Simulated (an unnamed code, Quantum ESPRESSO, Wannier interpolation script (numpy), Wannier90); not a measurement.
# free-standing square Rh monolayer, spacing 2.904 A: intrinsic Hall effects, part 3 of 3

Wanted: a Wannier model of free-standing square Rh monolayer, spacing 2.904 A with spin–orbit coupling, checked against the run, and its Hall response.

Quantum ESPRESSO and Wannier90; PBE, plane waves, spinors with spin–orbit coupling; Wannier interpolation.

So far. Step 2 (The state with spin–orbit coupling): The run ends ferromagnetic, in the typed pattern.

### 9. Interpolation on dense meshes

Level of this step: Wannier interpolation of PBE plane-wave DFT on spinors with spin-orbit coupling, PseudoDojo norm-conserving fully relativistic potentials; rigid bands, intrinsic parts; majority spin along the axis (Wannier interpolation script (numpy)).

The Berry curvature peaks sharply where spin–orbit coupling splits states near the Fermi energy, so the sum is repeated on finer meshes, and a temperature smooths the occupation step.

A script takes Wannier90's subspace and gauge as they are, with no iterations of its own, and reads the exact spin matrices. Pairs of states closer than 0.02 eV are damped in the spin and orbital sums (the key broadening serves the optics alone). Meshes are rounded to multiples of the Wannier mesh, and the results are averaged over the point group, which imposes its zeros and equalities. The key l_leaves_out drops the listed p shells from the orbital operator. The cell holds 14.0 Å along the normal, vacuum included. Logs give S/cm of that cell; tables and results give the sheet's conductance, and components with a current or field along the normal have no meaning. The axis is that of the majority spin, which the programs print as a positive magnetization.

berry.in

```
seed = w
model = wannier90
reduce_mesh = true
fermi_energy = -2.05118
temperature = 300
threads = 2
electrons = 9
moments = 0.000 0.000 1.539
meshes = 55 55 1  120 120 1  180 180 1
outer_window = -5.77 25.41
frozen_window = -5.77 0.95
l_leaves_out = 2  # p shells of the metals
broadening = 0.05
plane = -0.5 -0.5 -0.0  1 0 0  0 1 0
plane_points = 61
node_window = 0.2
node_mesh = 14
```

On the command line:

```sh
python berry.py berry.in
```

What it wrote:

```text
Wannier interpolation of Berry-phase quantities

 bands 81, functions 18, k-points 25 (5 5 1), neighbours 6
 states in the outer window: 74 to 80; frozen: 10 to 14
 subspace: Omega_I = 17.4114 A^2 [...]; least singular value of the projections 1.93e-01; [...]; share on the trial orbitals 0.9887
 total spread 28.3978 A^2
   n      centre (A)                     spread (A^2)
   1    0.0000    0.0000    7.0000     2.2431
   2    0.0000    0.0000    7.0000     2.2902
   3    0.0000    0.0000    7.0000     2.5726
   4    0.0000    0.0000    7.0000     2.6740
   5    0.0000    0.0000    7.0000     2.5732
   6    0.0000    0.0000    7.0000     2.6294
[...]
sums are averaged over 16 operations of the point group (8 with time reversal)
 Fermi level of the model for 9 electrons at 300 K: -2.0266 eV (+25 meV from the typed one)
 model ready after 1 s

 anomalous Hall conductivity at the Fermi level (S/cm)
   mesh            T = 0: yz          zx          xy    |  T: yz          zx          xy       seconds   points summed
   55   55    1          0.0         0.0       305.2  |         0.0         0.0       282.8       0.8      3025
  120  120    1          0.0         0.0       310.7  |         0.0         0.0       275.6       0.6      2275
  180  180    1          0.0         0.0       313.6  |         0.0         0.0       275.8       1.1      4750
 mesh 55 55 1: spin Hall z:xy x:yz y:zx     124.6      -0.2       1.6; orbital     503.5    -219.9    -142.8; Nernst   0.000   0.000   1.527
 mesh 120 120 1: spin Hall z:xy x:yz y:zx     121.2      -0.2       1.6; orbital     503.0    -219.9    -143.0; Nernst   0.000   0.000   1.681
 mesh 180 180 1: spin Hall z:xy x:yz y:zx     121.5      -0.2       1.6; orbital     503.5    -219.9    -142.8; Nernst   0.000   0.000   1.669
 largest part removed by the averaging on the shifted mesh 55 55 1 (noise of model and mesh): ahc 0, shc 0, ohc 1

 at the Fermi level, T = 300 K: states below 9.000, density of states 2.640 /eV a cell
 anomalous Nernst conductivity yz zx xy (A/(m K)):     0.000     0.000     1.669
 plasma energies xx yy zz (eV):    3.248    3.248    0.000
 spin moment of the model (muB):    0.000    0.000    1.569
 orbital moment about the atoms (muB):   0.0000   0.0000   0.2713
 spin Hall conductivity ((hbar/e) S/cm); rows current, columns field
   x         0.0        0.0        0.0
             0.0        0.0       -0.2
             0.0       -1.6        0.0
   y         0.0        0.0        0.2
             0.0        0.0        0.0
             1.6        0.0        0.0
   z         0.0      121.5        0.0
          -121.5        0.0        0.0
             0.0        0.0        0.0
 orbital (atom-centred) Hall conductivity ((hbar/e) S/cm); rows current, columns field
   x         0.0        0.0        0.0
             0.0        0.0     -219.9
             0.0      142.8        0.0
   y         0.0        0.0      219.9
             0.0        0.0        0.0
          -142.8        0.0        0.0
   z         0.0      503.5        0.0
          -503.5        0.0        0.0
             0.0        0.0        0.0
[...]
curvature map on 61 x 61 points: largest |Omega| x y z (A^2)        0.0        0.0      719.9

 touching points of neighbouring bands within 0.2 eV: 10 found (0 s; the search isn't exhaustive)
    k (fractional)              lower band  E-EF (eV)  Chern number
  -0.4857   0.1552   0.0000        9       0.172 line or unresolved
   0.1552  -0.4857   0.0000        9       0.172 line or unresolved
  -0.2064   0.3120   0.0000        9      -0.124 line or unresolved
   0.3120  -0.2064   0.0000        9      -0.124 line or unresolved
   0.1724   0.2788   0.0000        9      -0.175 line or unresolved
   0.2788   0.1724   0.0000        9      -0.175 line or unresolved
  -0.2625  -0.1966   0.0000        9      -0.199 line or unresolved
  -0.1965  -0.2625   0.0000        9      -0.199 line or unresolved
   0.0333  -0.3491   0.0000        9       0.084 line or unresolved
  -0.3491   0.0333   0.0000        9       0.084 line or unresolved

 done after 4 s
```

Run time: 4.3 s. Hardware: 2 threads of Arm Neoverse V2, shared host; peak memory 0.13 GiB; 7 s of CPU time.

Counting electrons on the dense mesh moves the Fermi energy by +25 meV from the typed one; the mesh and smearing of the self-consistent run and the miss of the model all enter. All sums of the script use the moved value.

The model follows the run's bands within 1.5 eV of the Fermi energy to 6.8 meV r.m.s. and 32 meV at worst, inside the 50 and 400 meV that were set as limits.

On the meshes from coarse to fine the Hall conductance at 300 K reads 1.022, 0.996 and 0.997 e²/h. The last step changes it by under 1 %, so at the Fermi energy the sum has settled for this model.

On the meshes from coarse to fine the spin Hall component z:xy at 300 K reads 0.450, 0.438 and 0.439 (hbar/e) e²/h. The last step changes it by under 1 %, so at the Fermi energy the sum has settled for this model.

T = 300 K, mesh [180, 180, 1]. Table of anomalous Hall conductivity, xy by shift of the Fermi energy, zero at the neutral filling:

shift of the Fermi energy (eV), anomalous Hall conductivity, xy (e²/h) and a bar from the least value:
```
    -1.50      -0.05 ####################
    -1.35      -1.46 ############
    -1.20      -2.04 #########
    -1.05      -3.10 ####
    -0.95      -3.75 
    -0.80      -2.92 ####
    -0.65      -0.78 ################
    -0.50      -0.86 ################
    -0.35       0.21 ######################
    -0.20       0.89 #########################
    -0.05       1.33 ############################
     0.00       1.00 ##########################
     0.05       0.53 #######################
     0.20       1.76 ##############################
     0.35       1.08 ##########################
     0.50       0.52 #######################
     0.65       0.15 #####################
     0.80       0.09 #####################
     0.95       0.07 #####################
     1.05       0.06 #####################
     1.20       0.06 #####################
     1.35       0.05 #####################
     1.50       0.04 #####################
```

T = 300 K, mesh [180, 180, 1]. Table of anomalous Nernst conductivity, xy by shift of the Fermi energy, zero at the neutral filling:

shift of the Fermi energy (eV), anomalous Nernst conductivity, xy (nA/K) and a bar from the least value:
```
    -1.50       2.73 ############################
    -1.40       2.34 ###########################
    -1.30       1.75 ########################
    -1.20      -0.16 ###############
    -1.10       3.09 ##############################
    -1.00       2.06 #########################
    -0.90      -2.88 ###
    -0.80      -0.89 ############
    -0.65      -2.22 ######
    -0.55       0.93 ####################
    -0.45      -2.35 ######
    -0.35      -1.40 ##########
    -0.25      -1.33 ##########
    -0.15      -1.23 ###########
    -0.05       0.85 ####################
     0.00       2.34 ###########################
     0.05       1.45 #######################
     0.15      -3.63 
     0.25       1.26 ######################
     0.35       1.45 #######################
     0.45       0.99 #####################
     0.55       0.86 ####################
     0.65       0.33 ##################
     0.80       0.06 ################
     0.90       0.03 ################
     1.00       0.02 ################
     1.10       0.02 ################
     1.20       0.01 ################
     1.30       0.01 ################
     1.40       0.01 ################
     1.50       0.01 ################
```

Bands and moments of 0 K. Table of anomalous Nernst conductivity, xy by T:

```csv
T (K),"anomalous Nernst conductivity, xy (nA/K)"
50,0.609
100,1.31
150,1.83
200,2.16
300,2.34
400,2.07
500,1.60
```

T = 300 K, mesh [180, 180, 1]. Spin Hall conductivity, z:xy against shift of the Fermi energy, zero at the neutral filling:

shift of the Fermi energy (eV), spin Hall conductivity, z:xy ((hbar/e) e²/h) and a bar from the least value:
```
    -1.50     -0.196 #######
    -1.40     -0.107 #########
    -1.30     -0.373 ###
    -1.20     -0.496 
    -1.10     -0.327 ####
    -1.00      0.031 ############
    -0.90      0.444 #####################
    -0.80      0.542 ########################
    -0.65      0.008 ###########
    -0.55     -0.164 ########
    -0.45      0.012 ############
    -0.35      0.229 #################
    -0.25      0.339 ###################
    -0.15      0.446 #####################
    -0.05      0.567 ########################
     0.00      0.439 #####################
     0.05      0.235 #################
     0.15      0.516 #######################
     0.25      0.819 ##############################
     0.35      0.434 #####################
     0.45      0.086 #############
     0.55     -0.063 ##########
     0.65      0.079 #############
     0.80      0.094 #############
     0.90      0.089 #############
     1.00      0.084 #############
     1.10      0.079 #############
     1.20      0.074 #############
     1.30      0.071 #############
     1.40      0.068 #############
     1.50      0.064 #############
```

Sign(Ω) log10(1 + |Ω|/Å²), Ω along z of the filled states over k along [1.0, 0.0, 0.0] and k along [0.0, 1.0, 0.0].

Values, 12 rows by 16 columns, each cell a mean:
```
 0.00  0.00  0.07  0.21  0.05  0.00 -0.18 -0.45 -0.45 -0.18  0.00  0.05  0.21  0.07  0.00  0.00
 0.02  0.03  0.22  0.50  0.03 -0.10 -0.51 -1.37 -1.37 -0.51 -0.10  0.03  0.50  0.22  0.03  0.02
 0.17  0.33  0.65  0.00 -0.28 -0.44 -0.40 -0.68 -0.68 -0.40 -0.44 -0.28  0.00  0.65  0.33  0.17
 0.05  0.04 -0.05 -0.44 -0.17 -0.25 -0.20 -0.17 -0.17 -0.20 -0.25 -0.17 -0.44 -0.05  0.04  0.05
-0.05 -0.26 -0.21 -0.40 -0.20 -0.51 -0.58 -0.36 -0.36 -0.58 -0.51 -0.20 -0.40 -0.21 -0.26 -0.05
-0.30 -1.12 -1.08 -0.53 -0.14 -0.39 -0.19 -0.01 -0.01 -0.19 -0.39 -0.14 -0.53 -1.08 -1.12 -0.30
-0.30 -1.12 -1.08 -0.53 -0.14 -0.39 -0.19 -0.01 -0.01 -0.19 -0.39 -0.14 -0.53 -1.08 -1.12 -0.30
-0.05 -0.26 -0.21 -0.40 -0.20 -0.51 -0.58 -0.36 -0.36 -0.58 -0.51 -0.20 -0.40 -0.21 -0.26 -0.05
 0.05  0.04 -0.05 -0.44 -0.17 -0.25 -0.20 -0.17 -0.17 -0.20 -0.25 -0.17 -0.44 -0.05  0.04  0.05
 0.17  0.33  0.65  0.00 -0.28 -0.44 -0.40 -0.68 -0.68 -0.40 -0.44 -0.28  0.00  0.65  0.33  0.17
 0.02  0.03  0.22  0.50  0.03 -0.10 -0.51 -1.37 -1.37 -0.51 -0.10  0.03  0.50  0.22  0.03  0.02
 0.00  0.00  0.07  0.21  0.05  0.00 -0.18 -0.45 -0.45 -0.18  0.00  0.05  0.21  0.07  0.00  0.00
```
Columns: k along [1.0, 0.0, 0.0] from -0.5 to 0.5; rows upwards: k along [0.0, 1.0, 0.0] from -0.5 to 0.5.

### 10. Spin Hall conductivity by postw90

postw90 gives one component by its own formula, as a check of size and sign.

w.win

```
(the same file with)
berry = true
berry_task = shc
shc_method = qiao
berry_kmesh = 55 55 1
shc_alpha = 1
shc_beta = 2
shc_gamma = 3
kubo_adpt_smr = false
kubo_smr_fixed_en_width = 0.05
fermi_energy_min = -3.0512
fermi_energy_max = -1.0512
fermi_energy_step = 0.1
```

On the command line:

```sh
OMP_NUM_THREADS=1 mpirun -n 2 postw90.x w > shc.out
```

What it wrote:

```text
[excerpt: banners, tables of k-points and intermediate centres left out]
                                    SYSTEM
                                    ------
                              Lattice Vectors (Ang)
                    a_1     2.904000   0.000000   0.000000
                    a_2     0.000000   2.904000   0.000000
                    a_3     0.000000   0.000000  14.000000
                   Unit Cell Volume:     118.06502  (Ang^3)
                        Reciprocal-Space Vectors (Ang^-1)
                    b_1     2.163631   0.000000   0.000000
                    b_2     0.000000   2.163631   0.000000
                    b_3     0.000000   0.000000   0.448799
 *----------------------------------------------------------------------------*
 |   Site       Fractional Coordinate          Cartesian Coordinate (Ang)     |
 +----------------------------------------------------------------------------+
 | rh   1   0.00000   0.00000   0.50000   |    0.00000   0.00000   7.00000    |
 *----------------------------------------------------------------------------*
 *-------------------------------- POSTW90 -----------------------------------*
 |  Number of Wannier Functions               :                18             |
 |  Number of electrons per state             :                 1             |
 |  Scissor shift applied to conduction bands :             0.000             |
 |  Number of valence bands                   :       not defined             |
 |  Fermi energy     :      21 steps from   -3.051 to   -1.051 eV             |
 |  Output verbosity (1=low, 5=high)          :                 1             |
 |  Timing Level (1=low, 5=high)              :                 1             |
 |  Optimisation (0=memory, 3=speed)          :                 3             |
[... cut ...]
 | Completeness relation is fully satisfied [Eq. (B1), PRB 56, 12847 (1997)]  |
 +----------------------------------------------------------------------------+
 |                  b_k Vectors (Ang^-1) and Weights (Ang^2)                  |
 |                  ----------------------------------------                  |
 |            No.         b_k(x)      b_k(y)      b_k(z)        w_b           |
 |            ---        --------------------------------     --------        |
 +----------------------------------------------------------------------------+
 |                           b_k Directions (Ang^-1)                          |
 |                           -----------------------                          |
 |            No.           x           y           z                         |
 |            ---        --------------------------------                     |
 +----------------------------------------------------------------------------+
 Reading restart information from file w.chk :
 written on   at 20:20:50 ... done
 Reading overlaps from w.mmn in get_AA_R
 Computed and read Wannier centres different. This can happen for guiding_centres=T
 Reading spin matrices from w.spn in get_SS_R : Created
 Reading spin matrices from w.spn in get_SHC_R : Created
 Reading overlaps from w.mmn in get_SHC_R
 Properties calculated in module  b e r r y
   * Spin Hall Conductivity
     Qiao's SHC (Phys.Rev.B 98.214402)
     Fermi energy scan
 Calculation started
 Interpolation grid: 55 55 1
 Using fixed smearing
       fixed smearing width    0.050 eV
 Output data files related to Spin Hall conductivity:
   * w-shc-fermiscan.dat
 All done: postw90 exiting
```

Hardware: 2 MPI ranks.

T = 0 K, mesh [55, 55, 1]. Spin Hall conductivity, z:xy against shift of the Fermi energy, zero at the Fermi energy typed for the model:

```csv
shift of the Fermi energy (eV),"spin Hall conductivity, z:xy ((hbar/e) e²/h)"
-1.000,-0.302
-0.900,0.789
-0.800,0.671
-0.700,0.269
-0.600,-0.069
-0.500,-0.171
-0.400,0.12
-0.300,0.276
-0.200,0.336
-0.100,0.544
0.000,0.656
0.100,0.253
0.200,1.17
0.300,0.685
0.400,0.415
0.500,0.094
0.600,-0.049
0.700,0.077
0.800,0.074
0.900,0.066
1.000,0.059
```

The scan is centred on the Fermi energy typed for the model. At zero temperature and on this coarse mesh it is a rough check: at zero shift it gives 0.656 against 0.439 from the script's dense sum, whose Fermi energy is moved by +25 meV.

### 11. By hand

The log gives 275.8 S/cm for a cell 14.00 Å high. A sheet's conductance is that value times the height: 275.8 S/cm × 14.00×10⁻⁸ cm = 3.861×10⁻⁵ S. One quantum is e²/h = 3.874×10⁻⁵ S, so the sheet carries 0.997 e²/h, whatever the vacuum. The Fermi energy cuts bands here, so a value near a whole number is no sign of quantisation.

### 12. What came out

```yaml
state: ferromagnetic
anomalous_hall_conductivity_at_300_k_sigma_xy: 0.997 e²/h
anomalous_nernst_conductivity_at_300_k_alpha_xy: 2.34 nA/K
spin_hall_conductivity_z_xy_spin_current_field_at_300_k: 0.439 (hbar/e) e²/h
wannier_functions: 18, miss along the path 6.8 meV r.m.s. near the Fermi energy
```

In words: At 300 K the intrinsic Hall conductivity of the sheet is 0.997 e²/h. The spin Hall conductivity z:xy is 0.439 (hbar/e) e²/h. A shift of the Fermi energy by ±0.1 eV moves the largest component between 0.523 and 1.33 e²/h, so doping, disorder or another functional can change it much. The curvature is concentrated in small spots (up to 720 Å² on the map), which is why the sums need dense meshes. In the results only the spin Hall component with the spin along the moments is given; where spin–orbit splittings are small, it also hangs on the damping of close pairs (0.02 eV here). Only the intrinsic part is computed; wherever there are carriers, scattering adds side-jump and skew parts of either sign. The typed magnetic state was kept; it was not shown to be the lowest, and a real sample may order otherwise. The atoms were not relaxed.

[Logs and program files are shortened in this print: banners, set-up blocks, solver, clock and traceback lines can be left out without a mark of their own.]

[Logs are printed without paths, hosts, clocks, repeated set-up lines and the standing remarks that a program may print on its own settings, such as how far it seeks lower states.]

[Hosts, paths, dates, database ids (printed as entryN), source tags and the programs' standing remarks are cut or masked in the printed files.]

[Where a cell is said to come from a database of computed structures, the database is the Materials Project.]

[Lattice constants of own cells that a recipe calls measured were typed without a cited source.]

[This study's Quantum ESPRESSO runs used version 7.5.]
